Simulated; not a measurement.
## One crystal, many levels of theory: GeH5CI3N2 (CH(NH2)2GeI3)

Aim: the gap of GeH5CI3N2 (CH(NH2)2GeI3) at several levels of theory on one structure, with the time that each takes.

Method: density functionals, hybrids and G0W0, plane waves, PAW.

The structure was built from a prototype and need not be the compound's stable phase.

## Step 1: The structure

The cell holds 12 atoms: 1 C, 5 H, 2 N, 1 Ge and 3 I. Cell: a = 6.267 Å, b = 6.256 Å, c = 6.189 Å, α = 95.4°, β = 81.9°, γ = 96.5°. It derives from C1Ge1H5I3N2.

The structure was relaxed with PBE-D3(BJ). At the settings of the band run the largest force is still 0.05 eV/Å. The runs that relaxed it are not among those shown. Spin-orbit coupling is left out unless a step names it.

The logs state that the PAW files were generated under PBE.

## Step 2: PBE on the 4×4×4 mesh

Levels along a band path and on the mesh show where this functional puts the band edges.

This step: DFT, PBE, plane waves, PAW; PAW set soft_1.

Input file input.yaml:

```yaml
crystal:
  lattice:
    - [6.2426137081, -0.3443275199, 0.4347831511]
    - [-0.3443275199, 6.2402452605, -0.2809554538]
    - [0.4347831511, -0.2809554538, 6.167609325]
  atoms:
    - { symbol: C, position: [-0.0492809021, 0.9526303513, 0.0035782316] }
    - { symbol: H, position: [-0.1702687633, 0.8124871798, 0.0144984382] }
    - { symbol: "N", position: [0.9282474159, 0.0968389941, 0.8696992283] }
    - { symbol: "N", position: [0.1078122436, -0.0347414838, 0.1247833199] }
    - { symbol: H, position: [0.8054394521, 1.0719696822, -0.2256096269] }
    - { symbol: H, position: [0.1103539889, 0.8485623988, 0.2291842558] }
    - { symbol: H, position: [1.0348900245, 0.2315550375, 0.8495162952] }
    - { symbol: H, position: [0.2267996913, 0.0914858156, 1.121637322] }
    - { symbol: Ge, position: [0.545235766, 0.4425746641, 0.5334087402] }
    - { symbol: I, position: [0.4580414767, 0.4824488501, -0.0157041641] }
    - { symbol: I, position: [0.5123656971, -0.0020323141, 0.4973282727] }
    - { symbol: I, position: [-0.0106998495, 0.5205528182, 0.4949196644] }
kpoints:
  mp_grid: { grid: [4, 4, 4] }
  band_path:
    path:
      - [[0.0, 0.0, 0.0], [0.5, 0.0, 0.0], [0.5, 0.5, 0.0], [0.0, 0.0, 0.0], [0.5, 0.5, 0.5], [0.5, 0.0, 0.0]]
      - [[0.5, 0.5, 0.0], [0.5, 0.5, 0.5]]
    npoints: 10
hamiltonian:
  xc: pbe
  pseudopotentials: { kind: paw, paw: { folder: soft_1 } }
scf:
  occupations: { method: fermi_dirac, width: 0.02 }
  n_extra_bands: 8
output:
  eigenvalues: true
  forces: true
  stress: true
  write_density: true
  write_potential: true
  elf: true
  volumetric_format: npy
```

Started as:

```
$ dft run input.yaml --threads 2 --pin off --max-ram 92160MiB --backend cuda --events-out ev --progress --plain --runs-dir out --devices 1 --max-vram 13GiB
```

Numbers of over 12 decimals in the logs are rounded to 6 here.

Output:

```text
scf.n_extra_bands = 8 over 42 filled bands (N_el = 84.0): the run solves 50 bands
GPUs: using 1 of 1 available (devices: 1).
Engine: dft, x86_64-unknown-linux-gnu
Pseudopotentials: kind: paw
Pseudopotential: C, paw, valence charge 4, recommended cutoff 420 eV (normal), soft_1/C.paw
Pseudopotential: H, paw, valence charge 1, recommended cutoff 420 eV (normal), soft_1/H.paw
Pseudopotential: N, paw, valence charge 5, recommended cutoff 420 eV (normal), soft_1/N.paw
Pseudopotential: Ge, paw, valence charge 14, recommended cutoff 420 eV (normal), soft_1/Ge.paw
Pseudopotential: I, paw, valence charge 17, recommended cutoff 420 eV (normal), soft_1/I.paw
Functional definition: PBE
  parameter kappa = 0.804
  parameter beta = 0.066725
  exchange = pbe_x(kappa = kappa, mu = beta*pi^2/3)
  correlation = pbe_c(beta = beta)
device memory: the entry about to start is reckoned to put 3.5 GiB on a device that reports 59.9 GiB free (of which the cap on the GPU budget leaves the run 13.0 GiB)
GPU FFT provider: cuFFT
GPU libraries: cuBLAS 13.8.2, cuFFT 12.4.0, cuSOLVER 12.3.4
Crystal: 12 atoms, lattice volume = 237.942 Å³
Basis set: ecut = 420 eV, 4659 PW (Γ), exchange–correlation on 90×90×90 points (8 copies of the dense FFT grid, shifted against one another)
Bands: 50, of which v1, the nominal top of the filled ones, is band 42 counted from 1 (41 counted from 0)
Symmetry: 1 space group operations
Space group: P1 (ITA 1), of the structure as read, at distance tolerance 6.2e-5 Å
k-points: 36 of 64 (time reversal used)
Non-local potential: C, projectors of the file, l = 0: 2, l = 1: 2, l = 2: 1
Non-local potential: H, projectors of the file, l = 0: 2, l = 1: 1
Non-local potential: N, projectors of the file, l = 0: 2, l = 1: 2, l = 2: 1
Non-local potential: Ge, projectors of the file, l = 0: 2, l = 1: 2, l = 2: 3, l = 3: 1
Non-local potential: I, projectors of the file, l = 0: 2, l = 1: 2, l = 2: 2, l = 3: 1
PAW form: soft (Blöchl's): semilocal exchange-correlation on the pseudo side does not see the compensation charge
PAW one-centre angular grid: C, 110 points (default); XC on 64 Gauss nodes
PAW one-centre angular grid: H, 110 points (default); XC on 64 Gauss nodes
PAW one-centre angular grid: N, 110 points (default); XC on 64 Gauss nodes
PAW one-centre angular grid: Ge, 590 points (default); XC on 64 Gauss nodes
PAW one-centre angular grid: I, 590 points (default); XC on 64 Gauss nodes
Initial density: superposition of atomic densities (chi_scale 0.1, normalization cell), built separately for each of the 2 bonded fragments (scf.initial_density.interfragment_charge_transfer: auto; true builds it for the cell as a whole; a typed value also counts as a typed key of the start: scf.initial_density.chi_scale says what that changes, if anything)
Initial wavefunctions: pseudopotential atomic-orbital guess
GPU buffer pool allocated for 91125 grid points (all kernels)
GPU transforms: local potential and band sums: pruned to the plane-wave sphere, on 45×45×45
Functional: x = pbe(κ = 0.804, μ = 0.219515), c = pbe(β = 0.066725)
SCF iter   1: F=—  HF=-27938.839107 eV  |F-HF|=—  |Δ(HF+E_count)|=         —  Δρ=6.61e-2  dr2=9.83e0  ethr=3.10e-3  ⟨swp⟩=9.4  Hψ=8088  notcnv=0
preconditioner: auto → Resta (q_TF=auto, 2.294 Å⁻¹)  ε∞=3.2  [insulator: Δε(μ)=1.207 eV  Ē_g=10.218 eV  σ=0.020 eV  W_gap=1.00  n_scr=50 (ndim 8)  ℏωp=15.2 eV  f_vac=0.077  D(μ)=0.00/eV (n_scr^D=0)  ε∞_Penn≈3.2]
SCF iter   2: F=—  HF=-27936.263786 eV  |F-HF|=—  |Δ(HF+E_count)|=    2.58e0  Δρ=2.90e-2  dr2=1.30e0  ethr=3.10e-3  ⟨swp⟩=3.2  Hψ=3388  notcnv=0  defer=128
SCF iter   3: F=—  HF=-27935.986907 eV  |F-HF|=—  |Δ(HF+E_count)|=   2.77e-1  Δρ=1.07e-2  dr2=2.06e-1  ethr=1.54e-3  ⟨swp⟩=3.0  Hψ=3076  notcnv=0  defer=128
SCF iter   4: F=—  HF=-27935.965313 eV  |F-HF|=—  |Δ(HF+E_count)|=   2.16e-2  Δρ=2.38e-3  dr2=1.39e-2  ethr=2.45e-4  ⟨swp⟩=3.0  Hψ=2788  notcnv=0  defer=128
SCF iter   5: F=—  HF=-27935.972105 eV  |F-HF|=—  |Δ(HF+E_count)|=   6.79e-3  Δρ=7.59e-4  dr2=1.65e-3  ethr=1.66e-5  ⟨swp⟩=2.0  Hψ=2845  notcnv=0  defer=128
SCF iter   6: F=—  HF=-27935.974371 eV  |F-HF|=—  |Δ(HF+E_count)|=   2.27e-3  Δρ=2.33e-4  dr2=1.65e-4  ethr=1.97e-6  ⟨swp⟩=2.1  Hψ=2792  notcnv=0  defer=128
SCF iter   7: F=—  HF=-27935.974412 eV  |F-HF|=—  |Δ(HF+E_count)|=   4.17e-5  Δρ=7.72e-5  dr2=1.94e-5  ethr=1.97e-7  ⟨swp⟩=2.0  Hψ=2656  notcnv=0  defer=128
SCF iter   8: F=—  HF=-27935.974531 eV  |F-HF|=—  |Δ(HF+E_count)|=   1.18e-4  Δρ=2.56e-5  dr2=2.79e-6  ethr=2.31e-8  ⟨swp⟩=2.0  Hψ=2652  notcnv=0  defer=128
SCF iter   9: F=—  HF=-27935.974534 eV  |F-HF|=—  |Δ(HF+E_count)|=   3.99e-6  Δρ=1.28e-5  dr2=4.59e-7  ethr=3.33e-9  ⟨swp⟩=2.0  Hψ=2464  notcnv=0  defer=128
SCF iter  10: F=—  HF=-27935.974535 eV  |F-HF|=—  |Δ(HF+E_count)|=   3.74e-7  Δρ=7.65e-6  dr2=1.47e-7  ethr=1.19e-10  ⟨swp⟩=23.1  Hψ=17255  notcnv=0
SCF iter  11: F=-27935.974535 eV  HF=-27935.974535 eV  |F-HF|=1.64e-8  |Δ(HF+E_count)|=   4.58e-8  Δρ=1.59e-6  dr2=9.57e-9  ethr=1.19e-10  ⟨swp⟩=13.2  Hψ=18165  notcnv=0
SCF 1 converged in 11 iterations: F = -27935.974535 eV  dr2 = 9.57e-9
[...]
device memory: the entry about to start is reckoned to put 2.6 GiB on a device that reports 59.7 GiB free (of which the cap on the GPU budget leaves the run 13.0 GiB)
NSCF: frozen V_eff on 62 k-points
SCF converged after 11 iterations
Free energy (F): -27935.974535 eV
Harris-Foulkes:  -27935.974535 eV  (|F-HF|=1.64e-8)
Internal energy: -27935.974535 eV  (E = F + TS)
E sigma→0 (E₀):  -27935.974535 eV
Fermi energy:    4.273538 eV
--- Per-component energies (eV) ---
  E_band       = -1575.253252
  E_kinetic    = 982.182368
  E_local      = -10863.016075  (includes V_loc(G=0)·N_el)
  E_nonlocal   = 654.533032
  E_hartree    = 4813.518663
  E_xc         = -602.009111
  E_vxc        = -658.405176  (∫ρ·V_xc dr)
  E_paw        = -16717.723532  (= ΣΔE_a)
  E_vpaw       = -1317.573693  (= ΣTr[D̂ρ^β])
  E_aug_tail   = -0.010719  (compensation charges beyond the density's cutoff)
  E_ewald      = -6203.449161
  E_smearing   = -0.000000  (= −TS)
  E_closure    = 0.000000  (closes the sum)
  Σ components = -27935.974535   (vs F -27935.974535, Δ=0.00e0)
--- Forces (eV/Å), atoms counted from 1 ---
  atom   1  C      0.00005433     0.00246669     0.00002593
  atom   2  H      0.00610239     0.00610868     0.00042119
  atom   3  N      0.00495248    -0.00648214     0.01072052
  atom   4  N     -0.00367746     0.00212076    -0.00833207
  atom   5  H      0.00585577    -0.00282267     0.00590731
  atom   6  H     -0.00557702     0.00168401    -0.00642446
  atom   7  H     -0.00343912    -0.00414037     0.00110833
  atom   8  H     -0.00893883    -0.00540037    -0.00364881
  atom   9  Ge    -0.02551358     0.03648581    -0.02344781
  atom  10  I      0.01940933    -0.01018201     0.00534989
  atom  11  I      0.01029288    -0.01035277     0.01335385
  atom  12  I      0.00049991    -0.00944677     0.00495851
  max |Σ_I F_I| component: 3.88e-5 eV/Å
--- Stress (GPa, compression-positive) ---
        0.997422      -0.005677      -0.052968
       -0.005686       0.979202       0.025903
       -0.052960       0.025911       0.963594
  P = ⅓ Tr σ = 0.9801 GPa (9.801 kbar)
--- Band table (eV; the first three rows and the last of 36) ---
  k-point 0: bands = [... 38 lower, 2.2234, 2.4261, 2.5651, 2.6699, 6.4918, 6.8285, 7.5660, 7.6973, ... 4 higher]
  k-point 1: bands = [... 38 lower, 2.1988, 2.3082, 2.4831, 2.5520, 6.5213, 6.7528, 7.3649, 7.9597, ... 4 higher]
  k-point 2: bands = [... 38 lower, 2.0223, 2.1360, 2.4990, 2.8468, 5.9750, 6.5471, 7.3064, 8.1397, ... 4 higher]
  k-point 35: bands = [... 38 lower, 2.6059, 2.8506, 2.8823, 3.4846, 5.0625, 5.3958, 5.6286, 6.5991, ... 4 higher]
```

It took 12 s on 1 × NVIDIA H100 80GB HBM3 (shared by 6 runs) with 2 threads of AMD EPYC 7R13 (Zen 3), shared host; peak memory 1.1 GiB.

Numbers from this step:

* pressure: 0.9801 GPa
* filled bands: 42
* gap: 1.577 eV
* valence top at: R
* conduction bottom at: k = (0.500, 0.500, 0.450)
* least direct gap: 1.578 eV

Over mesh and path the gap is 1.577 eV, from k = (0.500, 0.500, 0.500) to k = (0.500, 0.500, 0.450), and equal within 1 meV to the least direct gap at k = (0.500, 0.500, 0.500).

## Step 3: PBE+SOC on the 4×4×4 mesh

This run has two-component orbitals with spin-orbit coupling.

This step: DFT, PBE with spin-orbit coupling, plane waves, PAW; PAW set soft_1.

input.yaml: that of step 2 with these lines changed.

```diff
@@ -22,11 +22,17 @@
     path:
-      - [[0.0, 0.0, 0.0], [0.5, 0.0, 0.0], [0.5, 0.5, 0.0], [0.0, 0.0, 0.0], [0.5, 0.5, 0.5], [0.5, 0.0, 0.0]]
-      - [[0.5, 0.5, 0.0], [0.5, 0.5, 0.5]]
-    npoints: 10
+      - [0.0, 0.0, 0.0]
+      - [0.5, 0.0, 0.0]
+      - [0.5, 0.5, 0.0]
+      - [0.5, 0.5, 0.5]
+      - [0.5, 0.5, 0.45]
+    npoints: 1
 hamiltonian:
   xc: pbe
-  pseudopotentials: { kind: paw, paw: { folder: soft_1 } }
+  pseudopotentials: { kind: paw_fr, paw: { folder: soft_1 } }
 scf:
-  occupations: { method: fermi_dirac, width: 0.02 }
-  n_extra_bands: 8
+  occupations: { method: fixed }
+  n_extra_bands: 16
+magnetization:
+  noncollinear: true
+  spin_orbit: true
 output:
@@ -35,5 +41 @@
   stress: true
-  write_density: true
-  write_potential: true
-  elf: true
-  volumetric_format: npy
```

Output:

```text
[...]
GPUs: using 1 of 1 available (devices: 1).
[...]
non-collinear run that drives no moment, with spin-orbit: no starting moment large enough to seed its density (crystal.atoms[].spin), no starting occupations that ask for one, no magnetisation constraint and no magnetic field, so the semilocal B_xc is pinned to zero
[...]
GPU FFT provider: cuFFT
GPU libraries: cuBLAS 13.8.2, cuFFT 12.4.0, cuSOLVER 12.3.4
Crystal: 12 atoms, lattice volume = 237.942 Å³
Basis set: ecut = 420 eV, 4659 PW (Γ), exchange–correlation on 90×90×90 points (8 copies of the dense FFT grid, shifted against one another)
Bands: 100, of which v1, the nominal top of the filled ones, is band 84 counted from 1 (83 counted from 0)
Symmetry: 1 space group operations + 1 with time reversal
[...]
k-points: 36 of 64 (time reversal used)
[...]
atom   8  H     -0.00740382    -0.00362735    -0.00290175
  atom   9  Ge    -0.04204161     0.05007969    -0.03941105
  atom  10  I      0.01711620    -0.00872458     0.02214433
  atom  11  I      0.00934638    -0.02878738     0.01258405
  atom  12  I      0.01980435    -0.00664774     0.00469671
  max |Σ_I F_I| component: 1.07e-4 eV/Å
--- Stress (GPa, compression-positive) ---
        1.045306       0.001333      -0.053744
        0.001323       1.026516       0.023958
       -0.053736       0.023966       1.006947
  P = ⅓ Tr σ = 1.0263 GPa (10.263 kbar)
--- Band table (eV; the first three rows and the last of 36) ---
  k-point 0: bands = [... 80 lower, 2.7098, 2.7098, 2.8902, 2.8902, 6.4850, 6.4850, 6.8395, 6.8395, ... 12 higher]
  k-point 1: bands = [... 80 lower, 2.5788, 2.6873, 2.7247, 2.8078, 6.5074, 6.5181, 6.7200, 6.8123, ... 12 higher]
  k-point 2: bands = [... 80 lower, 2.6119, 2.6119, 2.9718, 2.9718, 5.9930, 5.9930, 6.5387, 6.5387, ... 12 higher]
  k-point 35: bands = [... 80 lower, 3.0710, 3.0710, 3.6304, 3.6304, 5.0782, 5.0782, 5.4145, 5.4145, ... 12 higher]
[key lines of the parts left out:]
SCF converged after 10 iterations
Magnetization: |M| = 0.0000 μB,  M = (+0.0000, +0.0000, +0.0000) μB
Free energy (F): -27945.202252 eV
Fermi energy:    3.630408 eV
```

Run time: 15 s. Hardware: 1 × NVIDIA H100 80GB HBM3 (shared by 6 runs) with 2 threads; peak memory 1.1 GiB.

This step gave:

| Property | Result |
| --- | --- |
| pressure | 1.026 GPa |
| gap | 1.414 eV |
| valence top at | k = (0.500, 0.500, 0.450) |
| conduction bottom at | k = (0.500, 0.500, 0.450) |
| least direct gap | 1.414 eV |

Over mesh and listed points the gap is 1.414 eV, direct, at k = (0.500, 0.500, 0.450). On the 4×4×4 mesh alone the same run gives 1.448 eV, so that mesh misses an edge of PBE+SOC: 1.448 − 1.414 = +0.034 eV. PBE+SOC against PBE: 1.414 − 1.577 = −0.163 eV. Mesh, set of files and cutoff are the same, but the valence top lies at another k point, so this need not be the shift of one pair of states. The spin-orbit run sees mesh and listed points alone, so its gap is an upper bound: the coupling can move an edge off these points, the more so as this crystal has no centre of inversion, and the change over the zone, its sign included where it is small, is not known.

## Step 4: r2SCAN on the 4×4×4 mesh

r2SCAN is a meta-GGA: it depends on the kinetic-energy density as well as on the density and its gradient.

This step: DFT, r2SCAN, plane waves, PAW; PAW set soft_1.

input.yaml: that of step 3 with these lines changed.

```diff
@@ -29,10 +29,7 @@
 hamiltonian:
-  xc: pbe
-  pseudopotentials: { kind: paw_fr, paw: { folder: soft_1 } }
+  xc: r2scan
+  pseudopotentials: { kind: paw, paw: { folder: soft_1 } }
 scf:
   occupations: { method: fixed }
-  n_extra_bands: 16
-magnetization:
-  noncollinear: true
-  spin_orbit: true
+  n_extra_bands: 8
 output:
```

Output:

```text
[...]
GPUs: using 1 of 1 available (devices: 1).
[...]
GPU FFT provider: cuFFT
GPU libraries: cuBLAS 13.8.2, cuFFT 12.4.0, cuSOLVER 12.3.4
Crystal: 12 atoms, lattice volume = 237.942 Å³
Basis set: ecut = 500 eV, 6029 PW (Γ), exchange–correlation on 192×192×192 points (64 copies of the dense FFT grid, shifted against one another)
[...]
k-point 0: bands = [... 38 lower, 1.8938, 2.0915, 2.2201, 2.3317, 6.6227, 6.8899, 7.7089, 7.8523, ... 4 higher]
  k-point 1: bands = [... 38 lower, 1.8623, 1.9791, 2.1504, 2.2209, 6.6450, 6.8041, 7.4382, 8.1163, ... 4 higher]
  k-point 2: bands = [... 38 lower, 1.6711, 1.7911, 2.1562, 2.5744, 5.9989, 6.6764, 7.3783, 8.2316, ... 4 higher]
  k-point 35: bands = [... 38 lower, 2.2749, 2.5165, 2.5533, 3.3014, 5.0720, 5.4291, 5.6637, 6.7394, ... 4 higher]
[key lines of the parts left out:]
SCF converged after 10 iterations
Free energy (F): -27992.099572 eV
Fermi energy:    3.301365 eV
P = ⅓ Tr σ = -0.2891 GPa (-2.891 kbar)
```

Wall time 9.5 s (1 × NVIDIA H100 80GB HBM3 (shared by 6 runs) with 2 threads); peak memory 1.3 GiB.

Numbers from this step:

| Property | Result |
| --- | --- |
| pressure | -0.2891 GPa |
| gap | 1.771 eV |
| valence top at | R |
| conduction bottom at | R |
| least direct gap | 1.771 eV |

Over mesh and listed points the gap is 1.771 eV, direct, at k = (0.500, 0.500, 0.500). r2SCAN against PBE: 1.771 − 1.577 = +0.194 eV. The runs also differ in plane-wave cutoff (420 eV and 500 eV), and the conduction bottom lies at another k point, so how much of this comes from the functional alone is not known.

## Step 5: HSE06 on the 2×2×2 mesh

HSE06 mixes in a quarter of exact exchange at short range.

This step: DFT, HSE06, plane waves, PAW; PAW set soft_1.

input.yaml: that of step 4 with these lines changed.

```diff
@@ -19,3 +19,3 @@
 kpoints:
-  mp_grid: { grid: [4, 4, 4] }
+  mp_grid: { grid: [2, 2, 2] }
   band_path:
@@ -29,3 +29,3 @@
 hamiltonian:
-  xc: r2scan
+  xc: hse06
   pseudopotentials: { kind: paw, paw: { folder: soft_1 } }
@@ -36,3 +36 @@
   eigenvalues: true
-  forces: true
-  stress: true
```

Output:

```text
[...]
GPUs: using 1 of 1 available (devices: 1).
[...]
davidson cushion auto → on  (no smearing: the cushion is to keep the highest requested band from converging to the state above it; pin scf.eigensolver.cushion to override)
[...]
GPU FFT provider: cuFFT
GPU libraries: cuBLAS 13.8.2, cuFFT 12.4.0, cuSOLVER 12.3.4
Crystal: 12 atoms, lattice volume = 237.942 Å³
Basis set: ecut = 420 eV, 4659 PW (Γ)
[...]
E sigma→0 (E₀):  -27950.435328 eV
Fermi energy:    3.070385 eV
[...]
--- Band table (eV; the first three rows and the last of 8) ---
  k-point 0: bands = [... 38 lower, 1.5501, 1.7691, 1.8938, 2.0167, 7.0655, 7.1161, 7.9301, 8.0669, ... 4 higher]
  k-point 1: bands = [... 38 lower, 1.3105, 1.4407, 1.8377, 2.2937, 6.2361, 7.1208, 7.6611, 8.5634, ... 4 higher]
  k-point 2: bands = [... 38 lower, 1.3457, 1.6391, 1.9458, 2.0792, 5.9859, 7.2127, 7.4963, 8.3387, ... 4 higher]
  k-point 7: bands = [... 38 lower, 1.9553, 2.1961, 2.2328, 3.0704, 5.2259, 5.6128, 5.8515, 7.2255, ... 4 higher]
[key lines of the parts left out:]
Free energy (F): -27950.435328 eV
```

Run time: 16 s. Hardware: 1 × NVIDIA H100 80GB HBM3 (shared by 6 runs) with 2 threads; peak memory 1.3 GiB.

Numbers from this step:

```yaml
gap: 2.155 eV
valence_top_at: R
conduction_bottom_at: R
least_direct_gap: 2.155 eV
exact_exchange_fraction: 0.25
```

Over mesh and listed points the gap is 2.155 eV, direct, at k = (0.500, 0.500, 0.500). HSE06 against PBE: 2.155 − 1.577 = +0.578 eV. The runs also differ in mesh (4×4×4 and 2×2×2), and the conduction bottom lies at another k point, so how much of this comes from the functional alone is not known.

(Continued in part 2 of 2.)

[Paths, hosts, dates, memory and timing lines, banners, echoed tables and standing remarks are left out of the program output.]

[Logs are printed without paths, hosts, clocks, repeated set-up lines and the standing remarks that a program may print on its own settings, such as how far it seeks lower states.]

[Runs of the session that timed out or met a known fault of the program may be left out.]

[Cells called generated may have been cut or substituted from an entry of the Crystallography Open Database or the Materials Project.]

[Hosts, paths, dates, database ids (printed as entryN), source tags and the programs' standing remarks are cut or masked in the printed files.]

[Where an RPA ε∞ is given, it is that of the G0W0 mesh and is not shown converged in it. Names of k-points follow the symmetry that the program found, which can be lower than the space group named. Band edges on a path are those of the sampled points; other points can move an edge, and change direct to indirect where valleys lie close.]

[Hybrid gaps are those of their k-mesh and are not shown converged in it.]
